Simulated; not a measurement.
# K on Mo(110): change of the work function, part 2 of 5

How does one ordered layer of K (longbridge site) change the work function of Mo(110), and what dipole does each adsorbate carry?

Plane-wave DFT, PBE, built-in PAW (the session's first sound run).

So far, work function, upper face (eV): step 2 (the clean slab) 4.60.

## 3. Adsorbate added

System of this step: KMo16 (K/Mo(110)). The cell holds 17 atoms: 16 Mo and 1 K. Cell: a = 5.456 Å, b = 5.456 Å, c = 28.025 Å, α = 90.0°, β = 90.0°, γ = 70.5°. Vacuum lies along c.

The clean slab as it ended is repeated in the plane and the adsorbate is set on one face; the cell's size fixes the coverage, and the k-mesh shrinks with it to keep the sampling density about even. Adsorbate and upper layers relax, since the dipole depends on the height.

Contents of input.yaml:

```yaml
crystal:
  lattice:
    - [4.4547727214, -3.15, 0.0]
    - [4.4547727214, 3.15, 0.0]
    - [0.0, 0.0, 28.0247203172]
  atoms:
    - { symbol: Mo, position: [0.0, 0.0, 0.3211450426] }
    - { symbol: Mo, position: [0.25, 0.25, 0.4006243857] }
    - { symbol: Mo, position: [0.0, 0.0, 0.4808970783] }
    - { symbol: Mo, position: [0.25, 0.25, 0.5574777435] }
    - { symbol: Mo, position: [0.0, 0.5, 0.3211450426] }
    - { symbol: Mo, position: [0.25, 0.75, 0.4006243857] }
    - { symbol: Mo, position: [0.0, 0.5, 0.4808970783] }
    - { symbol: Mo, position: [0.25, 0.75, 0.5574777435] }
    - { symbol: Mo, position: [0.5, 0.0, 0.3211450426] }
    - { symbol: Mo, position: [0.75, 0.25, 0.4006243857] }
    - { symbol: Mo, position: [0.5, 0.0, 0.4808970783] }
    - { symbol: Mo, position: [0.75, 0.25, 0.5574777435] }
    - { symbol: Mo, position: [0.5, 0.5, 0.3211450426] }
    - { symbol: Mo, position: [0.75, 0.75, 0.4006243857] }
    - { symbol: Mo, position: [0.5, 0.5, 0.4808970783] }
    - { symbol: Mo, position: [0.75, 0.75, 0.5574777435] }
    - { symbol: K, position: [0.0, 0.0, 0.6788549574] }
kpoints:
  mp_grid: { grid: [6, 6, 1] }
hamiltonian:
  xc: pbe
scf:
  occupations: { method: fermi_dirac, width: 0.1 }
  convergence: { dr2_threshold: 1.0e-08 }
efield:
  axis: 3
  dipole_correction: true
  ramp_position: 0.97
  ramp_width: 0.06
relax:
  f_tol: 0.02
  max_steps: 60
  constraints: [{ sites: [0, 1, 4, 5, 8, 9, 12, 13] }]
output:
  bader: true
  dos: { projected: true, e_range: [-8, 4] }
  write_potential: true
  write_density: true
  volumetric_format: npy
  elf: true
```

On the command line:

```sh
dft run input.yaml --threads 4 --pin off --max-ram 6144MiB --backend cpu --events-out ev --progress --plain --runs-dir out
```

Numbers of over 12 decimals in the logs are rounded to 6 here.

The program printed:

```text
[...]
Crystal: 17 atoms, lattice volume = 786.516 Å³
Basis set: ecut = 420 eV, 15389 PW (Γ), exchange–correlation on 80×80×384 points (8 copies of the dense FFT grid, shifted against one another)
Bands: 140, of which v1, the nominal top of the filled ones, is band 117 counted from 1 (116 counted from 0)
Symmetry: 4 space group operations
[...]
k-points: 13 of 36
[...]
SCF iter   1: F=—  HF=-80825.666767 eV  |F-HF|=—  |Δ(HF+E_count)|=         —  Δρ=6.70e-3  dr2=1.98e1  ethr=1.77e-3  p=0.638 e·Å  D=1.47e-1 V/Å  ΔV_dip=-4.12 eV  dr2_dipole=1.77e1  V_vac-E_F(+/−)=0.90/5.02 eV  ⟨swp⟩=9.5  Hψ=8891  notcnv=0
[...]
SCF iter  12: F=-80825.265372 eV  HF=-80825.265372 eV  |F-HF|=4.51e-10  |Δ(HF+E_count)|=   7.81e-9  Δρ=3.68e-7  dr2=2.56e-9  ethr=4.29e-12  p=0.429 e·Å  D=9.88e-2 V/Å  ΔV_dip=-2.77 eV  dr2_dipole=1.78e-10  V_vac-E_F(+/−)=1.88/4.65 eV  ⟨swp⟩=11.0  Hψ=12590  notcnv=0
SCF 1 converged in 12 iterations: F = -80825.265372 eV  dr2 = 2.56e-9
[...]
relax step   1: F+E_penalty+E_count = -80825.26537159 eV  Δ(F+E_penalty+E_count) = +0.000e0 eV  max|allowed force component| = 3.740e-1 eV/Å  Δτ_max = 0.0000 Å  (12 SCF iters, accepted)
[...]
SCF iter  10: F=-80825.292218 eV  HF=-80825.292218 eV  |F-HF|=9.90e-10  |Δ(HF+E_count)|=   5.47e-9  Δρ=5.38e-7  dr2=7.56e-9  ethr=4.29e-12  p=0.440 e·Å  D=1.01e-1 V/Å  ΔV_dip=-2.84 eV  dr2_dipole=1.05e-10  V_vac-E_F(+/−)=1.81/4.65 eV  ⟨swp⟩=9.0  Hψ=13956  notcnv=0
SCF 2 converged in 10 iterations: F = -80825.292218 eV  dr2 = 7.56e-9
relax step   2: F+E_penalty+E_count = -80825.29221805 eV  Δ(F+E_penalty+E_count) = -2.685e-2 eV  max|allowed force component| = 3.327e-1 eV/Å  Δτ_max = 0.0478 Å  (10 SCF iters, accepted)
SCF iter   1: F=—  HF=-80825.341480 eV  |F-HF|=—  |Δ(HF+E_count)|=         —  Δρ=1.52e-3  dr2=1.43e-1  ethr=1.29e-3  p=0.440 e·Å  D=1.01e-1 V/Å  ΔV_dip=-2.84 eV  dr2_dipole=1.34e-2  V_vac-E_F(+/−)=1.83/4.66 eV  ⟨swp⟩=4.5  Hψ=3463  notcnv=0
[...]
SCF iter  10: F=-80825.336901 eV  HF=-80825.336901 eV  |F-HF|=2.76e-10  |Δ(HF+E_count)|=   2.24e-9  Δρ=2.56e-7  dr2=1.66e-9  ethr=4.29e-12  p=0.462 e·Å  D=1.06e-1 V/Å  ΔV_dip=-2.98 eV  dr2_dipole=3.63e-10  V_vac-E_F(+/−)=1.67/4.65 eV  ⟨swp⟩=11.4  Hψ=12310  notcnv=0
SCF 3 converged in 10 iterations: F = -80825.336901 eV  dr2 = 1.66e-9
relax step   3: F+E_penalty+E_count = -80825.33690074 eV  Δ(F+E_penalty+E_count) = -4.468e-2 eV  max|allowed force component| = 1.058e-1 eV/Å  Δτ_max = 0.1958 Å  (10 SCF iters, accepted)
[...]
relax step   4: F+E_penalty+E_count = -80825.33951356 eV  Δ(F+E_penalty+E_count) = -2.613e-3 eV  max|allowed force component| = 3.847e-2 eV/Å  Δτ_max = 0.0645 Å  (8 SCF iters, accepted)
SCF iter   1: F=—  HF=-80825.339136 eV  |F-HF|=—  |Δ(HF+E_count)|=         —  Δρ=2.63e-4  dr2=2.46e-3  ethr=9.76e-6  p=0.466 e·Å  D=1.07e-1 V/Å  ΔV_dip=-3.00 eV  dr2_dipole=4.22e-4  V_vac-E_F(+/−)=1.64/4.64 eV  ⟨swp⟩=2.0  Hψ=3057  notcnv=0
[...]
SCF iter   7: F=-80825.339993 eV  HF=-80825.339993 eV  |F-HF|=6.98e-10  |Δ(HF+E_count)|=   6.43e-9  Δρ=3.99e-7  dr2=3.13e-9  ethr=4.29e-12  p=0.465 e·Å  D=1.07e-1 V/Å  ΔV_dip=-3.00 eV  dr2_dipole=6.85e-10  V_vac-E_F(+/−)=1.65/4.65 eV  ⟨swp⟩=11.0  Hψ=12925  notcnv=0
SCF 5 converged in 7 iterations: F = -80825.339993 eV  dr2 = 3.13e-9
relax step   5: F+E_penalty+E_count = -80825.33999306 eV  Δ(F+E_penalty+E_count) = -4.795e-4 eV  max|allowed force component| = 9.381e-3 eV/Å  Δτ_max = 0.0175 Å  (7 SCF iters, accepted)
NSCF: frozen V_eff on 13 k-points
[...]
WARN: The output density's exchange-correlation potential varies sharply where the density is thin. Do not read a vacuum level from v_tot or v_xc, or from such a field of the output density. On a cell that repeats whose density bears no net charge and no dipole along the vacuum's axis use v_es (v_loc + v_h of the components); under efield.dipole_correction with no amplitude use v_es + v_field, which holds any externa [...]
SCF converged after 7 iterations
Free energy (F): -80825.339993 eV
[...]
Internal energy: -80824.857704 eV  (E = F + TS)
E sigma→0 (E₀):  -80825.098848 eV
Entropy (-TS):   -0.482289 eV (-28.370 meV/atom)
Fermi energy:    5.043713 eV
Dipole field:    D = 0.106900 V/Å  (p = 0.464647 e·Å, saw-weighted, corrected)
Work function:   Φ+ = 1.6501 eV   Φ− = 4.6460 eV
[...]
--- Forces (eV/Å), atoms counted from 1 ---
  atom   1  Mo     0.00000000     0.00000000     0.51692201
  atom   2  Mo     0.00253704    -0.00000000    -0.49517460
  atom   3  Mo     0.00000000     0.00000000     0.00543628
  atom   4  Mo     0.00938077     0.00000000    -0.00120954
  atom   5  Mo     0.00000000     0.00000000     0.49978043
  atom   6  Mo     0.00000000     0.00829390    -0.51833549
  atom   7  Mo     0.00000000    -0.00000000     0.00179387
  atom   8  Mo     0.00000000    -0.00063259     0.00063968
  atom   9  Mo     0.00000000     0.00000000     0.49978043
  atom  10  Mo     0.00000000    -0.00829390    -0.51833549
  atom  11  Mo     0.00000000     0.00000000     0.00179387
  atom  12  Mo     0.00000000     0.00063259     0.00063968
  atom  13  Mo     0.00000000     0.00000000     0.50627688
  atom  14  Mo    -0.00253704    -0.00000000    -0.49517460
  atom  15  Mo     0.00000000    -0.00000000    -0.00489795
  atom  16  Mo    -0.00938077    -0.00000000    -0.00120954
  atom  17  K      0.00000000     0.00000000     0.00124030
  max |Σ_I F_I| component: 3.38e-5 eV/Å
--- Band table (eV; the first three rows and the last of 13) ---
  k-point 0: bands = [... 113 lower, 5.5392, 5.8154, 5.9212, 5.9480, 5.9879, 6.0148, 6.0193, 6.0387, ... 19 higher]
  k-point 1: bands = [... 113 lower, 5.4211, 5.5171, 5.5313, 5.6514, 5.6974, 5.7586, 6.0040, 6.0732, ... 19 higher]
  k-point 2: bands = [... 113 lower, 4.5816, 4.6663, 4.8501, 5.0949, 5.3768, 5.5846, 5.6114, 5.6419, ... 19 higher]
  k-point 12: bands = [... 113 lower, 4.2422, 4.3135, 4.3253, 4.3454, 4.3506, 4.5079, 4.5344, 4.9247, ... 19 higher]
--- Relaxed structure (5 steps of the walk, 5 accepted, 0 SCFs on fresh bases) ---
  F+E_penalty+E_count = -80825.33999306 eV   max|allowed force component| = 9.381e-3 eV/Å
  atoms:
    - { symbol: Mo, position: [0.0, 0.0, 0.3211450426] }
    - { symbol: Mo, position: [0.25, 0.25, 0.4006243857] }
    - { symbol: Mo, position: [0, 0, 0.480647] }
    - { symbol: Mo, position: [0.249531, 0.249531, 0.558593] }
    - { symbol: Mo, position: [2.7755575615628914e-17, 0.5, 0.3211450426] }
    - { symbol: Mo, position: [0.250000, 0.75, 0.4006243857] }
    - { symbol: Mo, position: [2.7755575615628914e-17, 0.5, 0.480622] }
    - { symbol: Mo, position: [0.251767, 0.748233, 0.557528] }
    - { symbol: Mo, position: [0.5, 2.7755575615628914e-17, 0.3211450426] }
    - { symbol: Mo, position: [0.75, 0.250000, 0.4006243857] }
    - { symbol: Mo, position: [0.5, 2.7755575615628914e-17, 0.480622] }
    - { symbol: Mo, position: [0.748233, 0.251767, 0.557528] }
    - { symbol: Mo, position: [0.5, 0.5, 0.3211450426] }
    - { symbol: Mo, position: [0.75, 0.75, 0.4006243857] }
    - { symbol: Mo, position: [0.5, 0.5, 0.480577] }
    - { symbol: Mo, position: [0.750469, 0.750469, 0.558593] }
    - { symbol: K, position: [2.5603165784993154e-18, -2.5603165784993154e-18, 0.668487] }
--- Bader charges: 17 sites ---
  site symbol  charge [e]  shift [e]
     0     Mo     -0.0527     0.0000
     1     Mo      0.0504     0.0000
     2     Mo      0.0526     0.0000
     3     Mo     -0.1993     0.0000
     4     Mo     -0.0538     0.0000
     5     Mo      0.0507     0.0000
     6     Mo      0.0518     0.0000
     7     Mo     -0.2072     0.0000
     8     Mo     -0.0539     0.0000
     9     Mo      0.0507     0.0000
    10     Mo      0.0519     0.0000
    11     Mo     -0.2072     0.0000
    12     Mo     -0.0537     0.0000
    13     Mo      0.0504     0.0000
    14     Mo      0.0522     0.0000
    15     Mo     -0.1994     0.0000
    16      K      0.6167     0.0000
  estimated error of the sums over rays = 9.3e-4 e
```

The job ended after 3.6 min (4 threads of Arm Neoverse V2, shared host; peak memory 3.1 GiB; 14 min of CPU time).

Step by step:

| step | energy less that of the first step (eV) | largest force component (eV/Å) |
| --- | --- | --- |
| 1 | 0.0000 | 0.3740 |
| 2 | -0.0268 | 0.3327 |
| 3 | -0.0715 | 0.1058 |
| 4 | -0.0741 | 0.0385 |
| 5 | -0.0746 | 0.0094 |

Forces are held to the 4 operations that the run works with; a distortion that breaks them can't arise in this run.

The atoms that moved most (Å):

| atom | dx | dy | dz | length |
| --- | --- | --- | --- | --- |
| K17 | 0.000 | 0.000 | -0.291 | 0.291 |
| Mo4 | -0.004 | 0.000 | 0.031 | 0.032 |
| Mo16 | 0.004 | 0.000 | 0.031 | 0.032 |
| Mo12 | 0.000 | 0.011 | 0.001 | 0.011 |
| Mo8 | 0.000 | -0.011 | 0.001 | 0.011 |
| Mo15 | 0.000 | 0.000 | -0.009 | 0.009 |
| Mo7 | 0.000 | 0.000 | -0.008 | 0.008 |
| Mo11 | 0.000 | 0.000 | -0.008 | 0.008 |

Numbers from this step:

```
energy at zero smearing        : -80825.0988 eV
work function, upper face      : 1.650 eV
work function, lower face      : 4.646 eV
dipole along the normal        : 0.4646 e·Å
step between the vacuum levels : -2.996 eV
```

Running mean over 2.227 Å of the planar mean; the ramp of the sawtooth is left out. Electron's electrostatic potential energy less the Fermi level against z:

| z (Å) | electron's electrostatic potential energy less the Fermi level (eV) |
| --- | --- |
| 4 | 4.64 |
| 5 | 4.63 |
| 6 | 4.51 |
| 7 | 3.17 |
| 8 | -6.00 |
| 9 | -12.4 |
| 10 | -12.7 |
| 11 | -12.9 |
| 12 | -12.8 |
| 13 | -12.9 |
| 14 | -13.2 |
| 15 | -13.1 |
| 16 | -11.6 |
| 17 | -2.41 |
| 18 | 0.497 |
| 19 | -0.579 |
| 20 | 0.354 |
| 21 | 1.35 |
| 22 | 1.56 |
| 23 | 1.62 |
| 24 | 1.64 |

The density of states has structure finer than the step of the table below, so its rows give means over 0.2 eV, whole bins alone (the curve runs from -8 to 1.38 eV). Peaks (eV: height): -3.73: 27.9, -2.92: 28.1, -2.74: 42.1, -2.26: 27.0, -2.14: 27.2, -1.74: 26.7, 0.96: 30.1.

The density of states by energy, zero at the Fermi level; means over each step:

| energy (eV) | density of states (states/eV a cell) |
| --- | --- |
| -7.0 | 0 |
| -6.8 | 0.0765 |
| -6.6 | 0.866 |
| -6.4 | 0.846 |
| -6.2 | 0.955 |
| -6.0 | 1.03 |
| -5.8 | 1.08 |
| -5.6 | 1.28 |
| -5.4 | 2.64 |
| -5.2 | 2.61 |
| -5.0 | 7.49 |
| -4.8 | 15.4 |
| -4.6 | 16.4 |
| -4.4 | 16.7 |
| -4.2 | 16.7 |
| -4.0 | 17.6 |
| -3.8 | 25.4 |
| -3.6 | 22.5 |
| -3.4 | 15.9 |
| -3.2 | 21.5 |
| -3.0 | 23.6 |
| -2.8 | 25.6 |
| -2.6 | 20.3 |
| -2.4 | 19.8 |
| -2.2 | 23.0 |
| -2.0 | 17.2 |
| -1.8 | 25.0 |
| -1.6 | 24.3 |
| -1.4 | 21.8 |
| -1.2 | 18.6 |
| -1.0 | 14.8 |
| -0.8 | 12.8 |
| -0.6 | 15.0 |
| -0.4 | 14.1 |
| -0.2 | 12.3 |
| 0.0 | 14.6 |
| 0.2 | 17.9 |
| 0.4 | 21.2 |
| 0.6 | 21.1 |
| 0.8 | 22.5 |
| 1.0 | 27.2 |
| 1.2 | 24.3 |

Projected DOS per atom over height of the atomic layer and energy from the Fermi level. Layers: Mo4 Mo4 Mo4 Mo4 K from below.

Ten even steps from '_' (0.00 states/eV) to '@' (1.81 states/eV), each cell a mean:
```
##%%%%##--
##****##--
##++==##--
++::::++..
**::::**::
**::--**..
@@++==@@..
%%****@@..
%%****##__
########__
++@@@@**__
**##****__
**####**__
--##%%--__
::**##::__
__....____
__________
__________
__________
__________
__________
__________
```
Columns: height of the atomic layer (Å) from 9 to 18.7 (not evenly spaced); rows upwards: energy from the Fermi level (eV) from -7.96 to 1.34.

Valence density in the ca plane at fractional y = 0.000, with atoms of Mo and K within 0.2 Å of it. It is the smooth field of the valence electrons, not physical close to the nuclei.

Values in e/Å³, 8 rows by 16 columns, each cell a mean:
```
2.7 0.3 0.3 1.0 4.4 0.7 0.3 0.2 0.2 2.5 1.1 0.0 0.0 0.0 0.0 0.0
0.5 0.3 0.3 0.3 0.6 0.3 0.3 0.2 0.1 0.3 0.1 0.0 0.0 0.0 0.0 0.0
0.8 0.3 0.3 0.4 1.2 0.4 0.3 0.2 0.0 0.0 0.0 0.0 0.0 0.0 0.0 0.0
3.4 0.3 0.3 1.3 5.5 1.0 0.3 0.1 0.0 0.0 0.0 0.0 0.0 0.0 0.0 0.0
2.7 0.3 0.3 1.0 4.4 0.7 0.3 0.2 0.0 0.0 0.0 0.0 0.0 0.0 0.0 0.0
0.5 0.3 0.3 0.3 0.6 0.3 0.3 0.2 0.0 0.0 0.0 0.0 0.0 0.0 0.0 0.0
0.8 0.3 0.3 0.4 1.2 0.4 0.3 0.2 0.1 0.7 0.3 0.0 0.0 0.0 0.0 0.0
3.4 0.3 0.3 1.3 5.5 1.0 0.3 0.2 0.3 3.2 1.5 0.0 0.0 0.0 0.0 0.0
```
Columns run along c (16.0 Å, from fractional 0.33 to 0.90 of the cell), rows up along a (5.5 Å). Atoms in or near the plane, at fractional coordinates: Mo at (0.48, 0.00), Mo at (0.48, 0.50), K at (0.67, 0.00).

Electrostatic potential energy in the ca plane at fractional y = 0.000, with atoms of Mo and K within 0.2 Å of it. With pseudopotentials it is smooth inside the atoms' cores, unlike the true potential.

Ten even steps from '0' (-59 eV) to '9' (9 eV), each cell a mean:
```
02799999972000589999999973224899999999999999
25899999986224799999999986457899999999999999
78999889998778999999999998888999999999999999
89999889999889999999999999999999999999999999
78999889998777999999999999999999999999999999
25899999985224799999999999999999999999999999
02699999972000589999999999999999999999999999
01699999971000489999999999999999999999999999
03799999984002689999999999999999999999999999
57899999997556899999999999999999999999999999
89999889999888999999999999999999999999999999
89999889999888999999999999889999999999999999
57899999997546899999999987668999999999999999
03799999984002689999999974335899999999999999
01699999971000489999999963124799999999999999
```
Columns run along c (16.0 Å, from fractional 0.33 to 0.90 of the cell; values clipped at the 3rd and 97th percentile), rows up along a (5.5 Å). Atoms in or near the plane, at fractional coordinates: Mo at (0.48, 0.00), Mo at (0.48, 0.50), K at (0.67, 0.00).

ELF in the ca plane at fractional y = 0.000, with atoms of Mo and K within 0.2 Å of it. It is the smooth field of the valence electrons, not physical close to the nuclei.

Ten even steps from '0' (0.00) to '9' (0.87), each cell a mean:
```
77344334337768534434541289899830001111000000
74244334424775234334452159999620001111000000
32343334432333344334453015775200001110000000
33443334453333454334454200121000011110000000
32343334432343344334455310000000011100000000
74244334424776334333455431000001111100000000
77344334337768534434454432211111111000000000
67445444337647534434454433211111111000000000
86344334325887334333455432100011111000000000
53344334432554234333455420000000111100000000
33443334443333444334454200000000011100000000
33443334443333344334454102453100001110000000
53344334432564234334452038998410001110000000
86344334325887434334441179999730001111000000
67445444337647534444541289789840001111000000
```
Columns run along c (16.0 Å, from fractional 0.33 to 0.90 of the cell), rows up along a (5.5 Å). Atoms in or near the plane, at fractional coordinates: Mo at (0.48, 0.00), Mo at (0.48, 0.50), K at (0.67, 0.00).

The relaxation took 5 steps and lowered the energy by 0.075 eV; the largest force on the free atoms ends at 0.0094 eV/Å.

By hand: a sheet of dipoles makes a step −p/(ε₀A) in the electron's potential. With e/ε₀ = 180.95 V·Å, p = 0.4646 e·Å and A = 28.07 Å², that is −180.95 × (0.4646) / 28.07 = -2.996 eV, and the two vacuum levels of the run differ by -2.996 eV.

The covered face has 1.65 eV, -2.95 eV against the clean one; the bare back face has moved by -0.05 eV, a measure of how thin the slab is.

## 4. Work function against coverage

This step: plane-wave DFT, PBE, built-in PAW; work function against coverage.

The runs are now put side by side.

This step gave:

| Quantity | Value |
| --- | --- |
| work function of the clean face | 4.598 eV |
| largest change of the work function | -2.948 eV |

Table of work function of the covered face by coverage:

| coverage (adsorbates/nm²) | work function of the covered face (eV) |
| --- | --- |
| 0.00 | 4.60 |
| 3.56 | 1.65 |

The dipole per adsorbate comes from the change of the cell's dipole. Coverage, by row:

| coverage (1/nm²) | coverage (ML) | work function (eV) | change (eV) | dipole per adsorbate, positive end outwards (debye) | mean height of the added atoms over the highest substrate atom (Å) |
| --- | --- | --- | --- | --- | --- |
| 3.563 | 0.25 | 1.65 | -2.948 | 2.159 | 3.08 |

## 5. The slab at 0.25 ML, atoms frozen

This step: plane-wave DFT, PBE, built-in PAW.

To see where the charge goes, the covered slab, the bare substrate and the adsorbate layer are each run at the same frozen positions and on the same grid.

Contents of input.yaml:

```yaml
crystal:
  lattice:
    - [4.4547727214, -3.15, 0.0]
    - [4.4547727214, 3.15, 0.0]
    - [0.0, 0.0, 28.0247203172]
  atoms:
    - { symbol: Mo, position: [0.0, 0.0, 0.3211450426] }
    - { symbol: Mo, position: [0.25, 0.25, 0.4006243857] }
    - { symbol: Mo, position: [0.0, 0.0, 0.4806469667] }
    - { symbol: Mo, position: [0.249530743, 0.249530743, 0.5585932891] }
    - { symbol: Mo, position: [0.0, 0.5, 0.3211450426] }
    - { symbol: Mo, position: [0.25, 0.75, 0.4006243857] }
    - { symbol: Mo, position: [0.0, 0.5, 0.4806216766] }
    - { symbol: Mo, position: [0.2517670013, 0.7482329987, 0.5575278661] }
    - { symbol: Mo, position: [0.5, 0.0, 0.3211450426] }
    - { symbol: Mo, position: [0.75, 0.25, 0.4006243857] }
    - { symbol: Mo, position: [0.5, 0.0, 0.4806216766] }
    - { symbol: Mo, position: [0.7482329987, 0.2517670013, 0.5575278661] }
    - { symbol: Mo, position: [0.5, 0.5, 0.3211450426] }
    - { symbol: Mo, position: [0.75, 0.75, 0.4006243857] }
    - { symbol: Mo, position: [0.5, 0.5, 0.4805771667] }
    - { symbol: Mo, position: [0.750469257, 0.750469257, 0.5585932891] }
    - { symbol: K, position: [0.0, 0.0, 0.6684865346] }
kpoints:
  mp_grid: { grid: [6, 6, 1] }
hamiltonian:
  xc: pbe
scf:
  occupations: { method: fermi_dirac, width: 0.1 }
  convergence: { dr2_threshold: 1.0e-08 }
efield:
  axis: 3
  dipole_correction: true
  ramp_position: 0.97
  ramp_width: 0.06
output:
  write_potential: true
  write_density: true
  volumetric_format: npy
```

The program printed:

```text
[...]
Crystal: 17 atoms, lattice volume = 786.516 Å³
Basis set: ecut = 420 eV, 15389 PW (Γ)
Bands: 140, of which v1, the nominal top of the filled ones, is band 117 counted from 1 (116 counted from 0)
Symmetry: 4 space group operations
[...]
k-points: 13 of 36
[...]
SCF iter   1: F=—  HF=-80825.446158 eV  |F-HF|=—  |Δ(HF+E_count)|=         —  Δρ=5.25e-3  dr2=6.47e0  ethr=1.77e-3  p=0.568 e·Å  D=1.31e-1 V/Å  ΔV_dip=-3.66 eV  dr2_dipole=4.52e0  V_vac-E_F(+/−)=1.29/4.95 eV  ⟨swp⟩=9.2  Hψ=8870  notcnv=0
[...]
SCF iter  10: F=-80825.340132 eV  HF=-80825.340132 eV  |F-HF|=1.21e-9  |Δ(HF+E_count)|=   5.09e-9  Δρ=3.63e-7  dr2=1.94e-9  ethr=4.29e-12  p=0.464 e·Å  D=1.07e-1 V/Å  ΔV_dip=-2.99 eV  dr2_dipole=9.29e-11  V_vac-E_F(+/−)=1.65/4.65 eV  ⟨swp⟩=10.7  Hψ=4946  notcnv=0
SCF 1 converged in 10 iterations: F = -80825.340132 eV  dr2 = 1.94e-9
[...]
SCF converged after 10 iterations
Free energy (F): -80825.340132 eV
[...]
Internal energy: -80824.857817 eV  (E = F + TS)
E sigma→0 (E₀):  -80825.098975 eV
Entropy (-TS):   -0.482315 eV (-28.371 meV/atom)
Fermi energy:    5.043224 eV
Dipole field:    D = 0.106794 V/Å  (p = 0.464186 e·Å, saw-weighted, corrected)
Work function:   Φ+ = 1.6528 eV   Φ− = 4.6457 eV
[...]
--- Band table (eV; the first three rows and the last of 13) ---
  k-point 0: bands = [... 113 lower, 5.5387, 5.8149, 5.9206, 5.9475, 5.9874, 6.0124, 6.0188, 6.0380, ... 19 higher]
  k-point 1: bands = [... 113 lower, 5.4206, 5.5165, 5.5305, 5.6509, 5.6969, 5.7571, 6.0035, 6.0726, ... 19 higher]
  k-point 2: bands = [... 113 lower, 4.5811, 4.6658, 4.8496, 5.0945, 5.3764, 5.5841, 5.6109, 5.6412, ... 19 higher]
  k-point 12: bands = [... 113 lower, 4.2417, 4.3130, 4.3248, 4.3450, 4.3501, 4.5075, 4.5339, 4.9242, ... 19 higher]
```

Wall time 52 s (4 threads); peak memory 3 GiB.

Numbers from this step:

* energy at zero smearing: -80825.0990 eV
* work function, upper face: 1.653 eV
* dipole along the normal: 0.4642 e·Å
* step between the vacuum levels: -2.993 eV

The work function of the upper face is 1.65 eV.

(Continued in part 3 of 5.)

[Logs are printed without paths, hosts, clocks, repeated set-up lines and the standing remarks that a program may print on its own settings, such as how far it seeks lower states.]

[Hosts, paths, dates, database ids (printed as entryN), source tags and the programs' standing remarks are cut or masked in the printed files.]

[Maps of the electrostatic potential energy from the program leave out the sawtooth potential of an applied field or a dipole correction, so their vacuum need not be flat; planar profiles and work functions include it.]
